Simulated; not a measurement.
The compound is IrSe2 (1T sheet).

The cell holds 3 atoms: 1 Ir and 2 Se. Its edges and angles: a = 3.696 Å, b = 3.696 Å, c = 29.947 Å, α = 90.0°, β = 90.0°, γ = 120.0°. Vacuum lies along c.

```
Ir Se
1.0
     0.00000   -2.61334    2.61334
     2.61334    0.00000   -2.61334
    17.28985   17.28985   17.28985
Ir Se
1 2
Direct
  0.00000 0.00000 0.31845
  0.33333 0.66667 0.36230
  0.66667 0.33333 0.27461
```

The structure was relaxed with PBE. The structure was generated from a model, not taken from a measurement. The runs that relaxed it are not among those shown. The program's search for lower electronic states was switched off, so nothing shows that the state found is the lowest. Spin-orbit coupling is left out unless a run names it. PAW set soft_2, made with PBE.

A constrained-RPA run (non-magnetic PBE; Ir t2g + anion p, bands v9 to v1, 6×6×1 mesh, medium accuracy) builds 9 functions on bands 6.4 eV wide, with 17.0 electrons in the window. The bare on-site interaction is 14.2 eV and the bare J 0.58 eV.

Q: What U and J survive the screening?

On the Ir t2g shell, U = 3.53 eV (25 % of the bare value), U′ = 2.68 eV, J = 0.41 eV.

The parent state is non-magnetic and the interaction static (zero frequency); U depends on the window and the orbitals, so it belongs to this model alone. Spin-orbit coupling, which is strong for atoms this heavy, is left out. A window that holds the anion p bands defines a model with explicit ligands; its U belongs to that model and is not the U of DFT+U.

Cost of the run (SCF and constrained RPA, PBE, IrSe2, 3 atoms, k-mesh 6×6×1, cutoff 420 eV, screening k-mesh 6×6×1): 12 min of wall time on 4 threads of Arm Neoverse V1, shared host.

[Paths, hosts, dates, memory and timing lines, banners, echoed tables and standing remarks are left out of the program output.]

[Logs are printed without paths, hosts, clocks, repeated set-up lines and the standing remarks that a program may print on its own settings, such as how far it seeks lower states.]

[Runs of the session that timed out or met a known fault of the program may be left out.]

[Hosts, paths, dates, database ids (printed as entryN), source tags and the programs' standing remarks are cut or masked in the printed files.]
